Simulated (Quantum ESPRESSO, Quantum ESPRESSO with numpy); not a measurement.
# Carriers in GaP

How do electrons and holes move in GaP? Find the band edges, their curvature and the transport coefficients against doping.

Main program and level: Quantum ESPRESSO 7.5; DFT PBEsol, scalar-relativistic, plane waves, GBRV ultrasoft pseudopotentials.

This is a report of a sequence of runs, with most program output left out.

### 1. Set-up

The structure is cubic, space group F-43m (No. 216). Conventional cell: a = 5.451 Å, b = 5.451 Å, c = 5.451 Å, α = 90.00°, β = 90.00°, γ = 90.00°. Ga has 4 P at 2.36 Å nearest. Nearest to P lie 4 Ga at 2.36 Å. Farther neighbours are not listed.

### 2. A first look on a coarse mesh

A cheap first run: it tells metal from semiconductor and sets the mesh and the occupations of what follows.

probe.in

```
&CONTROL
  calculation = 'scf'
  prefix      = 'x'
  outdir      = './tmp'
  pseudo_dir  = './pseudo'
  tprnfor     = .true.
  tstress     = .true.
  verbosity   = 'high'
/
&SYSTEM
  ibrav       = 0
  nat         = 2
  ntyp        = 2
  ecutwfc     = 45.0
  ecutrho     = 270.0
  occupations = 'smearing'
  smearing    = 'gaussian'
  degauss     = 0.01
/
&ELECTRONS
  conv_thr         = 1.0d-07
  mixing_beta      = 0.7
  electron_maxstep = 100
/
ATOMIC_SPECIES
 Ga     69.7230  Ga.upf
 P      30.9738  P.upf
CELL_PARAMETERS angstrom
     0.000000000    2.725500000    2.725500000
     2.725500000    0.000000000    2.725500000
     2.725500000    2.725500000    0.000000000
ATOMIC_POSITIONS crystal
 Ga     0.000000000   0.000000000   0.000000000
 P      0.250000000   0.250000000   0.250000000
K_POINTS automatic
 6 6 6 0 0 0
```

Started as:

```console
> OMP_NUM_THREADS=1 mpirun -n 4 pw.x -nk 4 -in probe.in > probe.out
```

The job ended after 3.2 s (4 MPI ranks of Arm Neoverse V1, shared host; peak memory 0.08 GiB; 13 s of CPU time).

Numbers from this step:

- free energy: -5857.6580 eV
- energy per atom: -2928.8290 eV
- volume per atom: 20.25 Å³
- pressure: -1.418 GPa
- gap on the ground-state mesh: 1.514 eV

The cell starts stretched (-1.4 GPa), and the mesh shows a gap of 1.51 eV.

### 3. Relaxation

Band edges move by tens of meV for each per cent of volume, so cell and ions are relaxed before anything is read from the bands.

relax.in

```
&CONTROL
  calculation   = 'vc-relax'
  prefix        = 'x'
  outdir        = './tmp'
  pseudo_dir    = './pseudo'
  tprnfor       = .true.
  tstress       = .true.
  forc_conv_thr = 2.0d-05
  etot_conv_thr = 1.0d-07
  nstep         = 40
/
&SYSTEM
  ibrav       = 0
  nat         = 2
  ntyp        = 2
  ecutwfc     = 45.0
  ecutrho     = 270.0
  occupations = 'fixed'
  nbnd        = 14
/
&ELECTRONS
  conv_thr         = 1.0d-11
  mixing_beta      = 0.7
  electron_maxstep = 100
/
&IONS
/
&CELL
  press_conv_thr = 0.1
/
ATOMIC_SPECIES
 Ga     69.7230  Ga.upf
 P      30.9738  P.upf
CELL_PARAMETERS angstrom
     0.000000000    2.725500000    2.725500000
     2.725500000    0.000000000    2.725500000
     2.725500000    2.725500000    0.000000000
ATOMIC_POSITIONS crystal
 Ga     0.000000000   0.000000000   0.000000000
 P      0.250000000   0.250000000   0.250000000
K_POINTS automatic
 8 8 8 0 0 0
```

Started as:

```console
> OMP_NUM_THREADS=1 mpirun -n 4 pw.x -nk 4 -in relax.in > relax.out
```

Wall time 18 s (4 MPI ranks); peak memory 0.08 GiB.

Step by step:

```tsv
step	energy less that of the first step (eV)	largest force (eV/Å)	volume (Å³)
1	0.0000	0.0000	40.49
2	-0.0010	0.0000	40.28
3	-0.0015	0.0000	40.01
4	-0.0015	0.0000	40.02
5	0.0001	0.0000	40.02
```

```tsv
conventional cell, symmetrised	before	after	change
a (Å)	5.451	5.430	-0.4 %
b (Å)	5.451	5.430	-0.4 %
c (Å)	5.451	5.430	-0.4 %
volume (Å³/atom)	20.25	20.01	-1.2 %
```

The relaxed structure:

```
Ga P
1.0
     0.00000    2.71487    2.71487
     2.71487    0.00000    2.71487
     2.71487    2.71487    0.00000
Ga P
1 1
Direct
  0.00000 0.00000 0.00000
  0.25000 0.25000 0.25000
```

This step gave:

| Property | Result |
| --- | --- |
| free energy | -5857.6730 eV |
| energy per atom | -2928.8365 eV |
| volume per atom | 20.01 Å³ |
| pressure | -0.02200 GPa |
| gap on the ground-state mesh | 1.494 eV |

The cell shrank by 1.2 % in volume.

### 4. Ground state

The self-consistent density of the unstrained cell, on which its band runs build.

scf.in

```
&CONTROL
  calculation = 'scf'
  prefix      = 'x'
  outdir      = './tmp'
  pseudo_dir  = './pseudo'
  tprnfor     = .true.
  tstress     = .true.
/
&SYSTEM
  ibrav       = 0
  nat         = 2
  ntyp        = 2
  ecutwfc     = 45.0
  ecutrho     = 270.0
  occupations = 'fixed'
  nbnd        = 14
/
&ELECTRONS
  conv_thr         = 1.0d-12
  mixing_beta      = 0.7
  electron_maxstep = 100
/
ATOMIC_SPECIES
 Ga     69.7230  Ga.upf
 P      30.9738  P.upf
CELL_PARAMETERS angstrom
     0.000000000    2.714873255    2.714873255
     2.714873255    0.000000000    2.714873255
     2.714873255    2.714873255    0.000000000
ATOMIC_POSITIONS crystal
 Ga     0.000000000   0.000000000   0.000000000
 P      0.250000000   0.250000000   0.250000000
K_POINTS automatic
 8 8 8 0 0 0
```

Started as:

```console
> OMP_NUM_THREADS=1 mpirun -n 4 pw.x -nk 4 -in scf.in > scf.out
```

The job ended after 6.5 s (4 MPI ranks; peak memory 0.08 GiB; 26 s of CPU time).

Numbers from this step:

```yaml
pressure: -0.021 GPa
```

At this level the gap is 1.49 eV on the k-mesh of the self-consistent run, which can miss the band edges.

### 5. Band mesh and path

A mesh of 18×18×18 points at fixed density shows where the extrema lie and feeds the interpolation.

nscf.in

```
&CONTROL
  verbosity = 'high'
  calculation = 'nscf'
  prefix      = 'x'
  outdir      = './tmp'
  pseudo_dir  = './pseudo'
/
&SYSTEM
  nbnd = 20
  ibrav       = 0
  nat         = 2
  ntyp        = 2
  ecutwfc     = 45.0
  ecutrho     = 270.0
  occupations = 'fixed'
/
&ELECTRONS
  diago_full_acc = .true.
  diago_thr_init = 1.0d-9
  conv_thr         = 1.0d-12
  mixing_beta      = 0.7
  electron_maxstep = 100
/
ATOMIC_SPECIES
 Ga     69.7230  Ga.upf
 P      30.9738  P.upf
CELL_PARAMETERS angstrom
     0.000000000    2.714873255    2.714873255
     2.714873255    0.000000000    2.714873255
     2.714873255    2.714873255    0.000000000
ATOMIC_POSITIONS crystal
 Ga     0.000000000   0.000000000   0.000000000
 P      0.250000000   0.250000000   0.250000000
K_POINTS automatic
 18 18 18 0 0 0
```

Started as:

```console
> OMP_NUM_THREADS=1 mpirun -n 4 pw.x -nk 4 -in nscf.in > nscf.out
```

Wall time 18 s (4 MPI ranks); peak memory 0.08 GiB.

Numbers from this step:

| Quantity | Value |
| --- | --- |
| gap on the band mesh | 1.451 eV |

### 6. Bands along a path

The levels are followed along a path through the zone.

A path through the symmetry points, for the eye.

bands.in, as its differences from nscf.in of step 5:

```diff
@@ -2,3 +2,3 @@
   verbosity = 'high'
-  calculation = 'nscf'
+  calculation = 'bands'
   prefix      = 'x'
@@ -33,3 +33,12 @@
  P      0.250000000   0.250000000   0.250000000
-K_POINTS automatic
- 18 18 18 0 0 0
+K_POINTS crystal
+ 50
+   0.000000000  0.000000000  0.000000000 1
+  -0.062500000 -0.062500000  0.000000000 1
+  -0.125000000 -0.125000000  0.000000000 1
+  -0.187500000 -0.187500000  0.000000000 1
+  -0.250000000 -0.250000000  0.000000000 1
+  -0.312500000 -0.312500000  0.000000000 1
+  -0.375000000 -0.375000000  0.000000000 1
+  -0.437500000 -0.437500000  0.000000000 1
+      [... 42 more points cut here ...]
```

Started as:

```console
> OMP_NUM_THREADS=1 mpirun -n 4 pw.x -nk 4 -in bands.in > bands.out
```

Elapsed: 5.2 s, on 4 MPI ranks; peak memory 0.08 GiB.

The electronic bands at the labelled points (eV, zero at the Fermi or highest occupied level of the dense run; v1 is the highest filled band, c1 the lowest empty one):

```tsv
point	v3	v2	v1	c1	c2	c3	c4
Γ	0.00	0.00	0.00	1.83	3.82	3.82	3.82
halfway	-3.71	-1.73	-1.73	2.07	3.65	6.73	6.73
X	-6.86	-2.75	-2.75	1.49	1.70	10.62	10.62
halfway	-6.80	-3.33	-2.64	1.71	2.65	9.51	9.68
U	-6.64	-4.05	-2.31	2.06	4.74	8.21	8.22
jump to K	-6.64	-4.05	-2.31	2.06	4.74	8.21	8.22
halfway	-4.29	-2.52	-0.68	3.27	4.91	4.95	5.79
Γ	0.00	0.00	0.00	1.83	3.82	3.82	3.82
halfway	-3.94	-0.68	-0.68	2.11	4.69	4.69	6.31
L	-6.76	-1.15	-1.15	1.62	4.64	4.64	8.11
halfway	-6.53	-3.28	-1.99	3.42	4.18	6.43	7.84
W	-6.64	-3.68	-3.53	4.60	4.87	6.02	6.05
halfway	-6.76	-3.25	-3.18	2.64	2.86	8.46	8.56
X	-6.86	-2.75	-2.75	1.49	1.70	10.62	10.62
```

The path shows an indirect gap of 1.45 eV (valence top at Γ, conduction bottom between Γ and X). The least direct gap is 1.83 eV.

### 7. Locating the extrema

An extremum need not lie on a mesh point. Small steps around each candidate give slope and curvature, and a Newton step moves towards the true extremum.

bands.in, as its differences from that of step 6:

```diff
@@ -34,11 +34,21 @@
 K_POINTS crystal
- 50
-   0.000000000  0.000000000  0.000000000 1
-  -0.062500000 -0.062500000  0.000000000 1
-  -0.125000000 -0.125000000  0.000000000 1
-  -0.187500000 -0.187500000  0.000000000 1
-  -0.250000000 -0.250000000  0.000000000 1
-  -0.312500000 -0.312500000  0.000000000 1
-  -0.375000000 -0.375000000  0.000000000 1
-  -0.437500000 -0.437500000  0.000000000 1
-      [... 42 more points cut here ...]
+ 19
+   0.000000000  0.444444444  0.444444444 1
+   0.000000000  0.468500706  0.468500706 1
+   0.024056261  0.444444444  0.468500706 1
+   0.024056261  0.468500706  0.444444444 1
+   0.017010345  0.461454790  0.478465135 1
+  -0.017010345  0.461454790  0.444444444 1
+   0.017010345  0.478465135  0.461454790 1
+  -0.017010345  0.444444444  0.461454790 1
+   0.034020691  0.461454790  0.461454790 1
+   0.000000000  0.427434099  0.461454790 1
+   0.000000000  0.420388183  0.420388183 1
+  -0.024056261  0.444444444  0.420388183 1
+  -0.024056261  0.420388183  0.444444444 1
+  -0.017010345  0.427434099  0.410423754 1
+   0.017010345  0.427434099  0.444444444 1
+  -0.017010345  0.410423754  0.427434099 1
+   0.017010345  0.444444444  0.427434099 1
+  -0.034020691  0.427434099  0.427434099 1
+   0.000000000  0.461454790  0.427434099 1
```

Wall time 2.5 s (4 MPI ranks); peak memory 0.08 GiB; 9.7 s of CPU time.

### 8. Locating the extrema

bands.in

```
&CONTROL
  verbosity = 'high'
  calculation = 'bands'
  prefix      = 'x'
  outdir      = './tmp'
  pseudo_dir  = './pseudo'
/
&SYSTEM
  nbnd = 20
  ibrav       = 0
  nat         = 2
  ntyp        = 2
  ecutwfc     = 45.0
  ecutrho     = 270.0
  occupations = 'fixed'
/
&ELECTRONS
  diago_full_acc = .true.
  diago_thr_init = 1.0d-9
  conv_thr         = 1.0d-12
  mixing_beta      = 0.7
  electron_maxstep = 100
/
ATOMIC_SPECIES
 Ga     69.7230  Ga.upf
 P      30.9738  P.upf
CELL_PARAMETERS angstrom
     0.000000000    2.714873255    2.714873255
     2.714873255    0.000000000    2.714873255
     2.714873255    2.714873255    0.000000000
ATOMIC_POSITIONS crystal
 Ga     0.000000000   0.000000000   0.000000000
 P      0.250000000   0.250000000   0.250000000
K_POINTS crystal
 19
   0.000000000  0.430930294  0.430930294 1
   0.000000000  0.438949048  0.438949048 1
   0.008018754  0.430930294  0.438949048 1
   0.008018754  0.438949048  0.430930294 1
   0.005670115  0.436600409  0.442270524 1
  -0.005670115  0.436600409  0.430930294 1
   0.005670115  0.442270524  0.436600409 1
  -0.005670115  0.430930294  0.436600409 1
   0.011340230  0.436600409  0.436600409 1
   0.000000000  0.425260179  0.436600409 1
   0.000000000  0.422911540  0.422911540 1
  -0.008018754  0.430930294  0.422911540 1
  -0.008018754  0.422911540  0.430930294 1
  -0.005670115  0.425260179  0.419590063 1
   0.005670115  0.425260179  0.430930294 1
  -0.005670115  0.419590063  0.425260179 1
   0.005670115  0.430930294  0.425260179 1
  -0.011340230  0.425260179  0.425260179 1
   0.000000000  0.436600409  0.425260179 1
```

Elapsed: 2.4 s, on 4 MPI ranks; peak memory 0.09 GiB; 9.4 s of CPU time.

### 9. Effective masses

Central differences along 13 directions give the curvature at each extremum. Two step lengths are used, which the caption names.

bands.in

```
&CONTROL
  verbosity = 'high'
  calculation = 'bands'
  prefix      = 'x'
  outdir      = './tmp'
  pseudo_dir  = './pseudo'
/
&SYSTEM
  nbnd = 20
  ibrav       = 0
  nat         = 2
  ntyp        = 2
  ecutwfc     = 45.0
  ecutrho     = 270.0
  occupations = 'fixed'
/
&ELECTRONS
  diago_full_acc = .true.
  diago_thr_init = 1.0d-9
  conv_thr         = 1.0d-12
  mixing_beta      = 0.7
  electron_maxstep = 100
/
ATOMIC_SPECIES
 Ga     69.7230  Ga.upf
 P      30.9738  P.upf
CELL_PARAMETERS angstrom
     0.000000000    2.714873255    2.714873255
     2.714873255    0.000000000    2.714873255
     2.714873255    2.714873255    0.000000000
ATOMIC_POSITIONS crystal
 Ga     0.000000000   0.000000000   0.000000000
 P      0.250000000   0.250000000   0.250000000
K_POINTS crystal
 212
   0.000000000  0.429787773  0.429787773 1
   0.000000000  0.447071193  0.447071193 1
   0.017283420  0.429787773  0.447071193 1
   0.017283420  0.447071193  0.429787773 1
   0.012221223  0.442008996  0.454230220 1
  -0.012221223  0.442008996  0.429787773 1
   0.012221223  0.454230220  0.442008996 1
  -0.012221223  0.429787773  0.442008996 1
      [... 204 more points cut here ...]
```

Wall time 18 s (4 MPI ranks); peak memory 0.09 GiB; 71 s of CPU time.

Numbers from this step:

| Quantity | Value |
| --- | --- |
| gap | 1.447 eV |
| least direct gap at the extrema | 1.835 eV |

Principal masses from central differences at 0.008 and 0.03 1/Å; none where several bands meet, where no mass tensor could be fitted or where the gap at the point is too small for a parabola; 0.04 and 0.08 1/Å away from Γ, extrapolated to zero step, since the plane-wave count jumps with k. Band extrema:

```tsv
band	point	k1	k2	k3	valleys in the zone	degeneracy	E - E_VBM (eV)	direct gap there (eV)	m1 (m_e)	m2 (m_e)	m3 (m_e)	DOS mass of one valley (m_e)	conductivity mass (m_e)	non-parabolicity (1/eV)
conduction	Γ-X 0.86	0	0.4298	0.4298	6	1	1.447	4.112	0.224	0.224	1.11	0.382	0.305	-
conduction	L	0	0	-0.5	4	1	1.617	2.761	0.132	0.132	1.8	0.316	0.192	-
conduction	Γ	0	0	0	1	1	1.835	1.835	0.113	0.113	0.113	0.113	0.113	0.8
valence	Γ	0	0	0	1	3	0	1.835	-	-	-	-	-	-
```

Cartesian directions of the cell. Directional masses, by row:

```tsv
band	point	branch from the edge	offset from the edge (eV)	m along 100 (m_e)	m along 010 (m_e)	m along 001 (m_e)	m along 110 (m_e)	m along 101 (m_e)	m along 011 (m_e)	m along 111 (m_e)
conduction	Γ-X 0.86	1	0	1.11	0.224	0.224	0.373	0.373	0.225	0.305
conduction	L	1	0	0.191	0.191	0.191	0.346	0.132	0.132	0.148
conduction	Γ	1	0	0.112	0.112	0.112	0.113	0.113	0.113	0.113
valence	Γ	1	0	0.368	0.368	0.368	2.72	2.72	2.72	0.87
valence	Γ	2	0	0.368	0.368	0.368	0.368	0.368	0.368	0.87
valence	Γ	3	0	0.109	0.109	0.109	0.0869	0.0869	0.0869	0.0814
```

The band alignment (eV, zero at the valence-band maximum):

```tsv
	energy (eV)
conduction Γ-X 0.86	1.45
conduction L	1.62
conduction Γ	1.83
valence Γ	0.00
valence Γ	0.00
valence Γ	0.00
```

The refined gap is 1.447 eV, 47 meV under the value on the ground-state mesh, which misses an extremum. The valence top is threefold here, which spin–orbit coupling would split.

### 10. Transport from the interpolated bands

The bands are interpolated by star functions and summed on a fine mesh. With rigid bands and one relaxation time τ, the Seebeck coefficient is free of τ and the conductivities scale with it.

This step: DFT PBEsol, scalar-relativistic, plane waves, GBRV ultrasoft pseudopotentials (Quantum ESPRESSO with numpy post-processing).

Numbers from this step:

* hole density-of-states mass at 300 K: 1.21 m_e, all valleys
* electron density-of-states mass at 300 K: 1.29 m_e, all valleys; rough where light
* gap used: 1.447 eV

(Part 1 of 2 ends here.)

[Launcher and loader lines and one remark on files are left out of these logs.]

[Logs are printed without paths, hosts, clocks, repeated set-up lines and the standing remarks that a program may print on its own settings, such as how far it seeks lower states.]

[Hosts, paths, dates, database ids (printed as entryN), source tags and the programs' standing remarks are cut or masked in the printed files.]
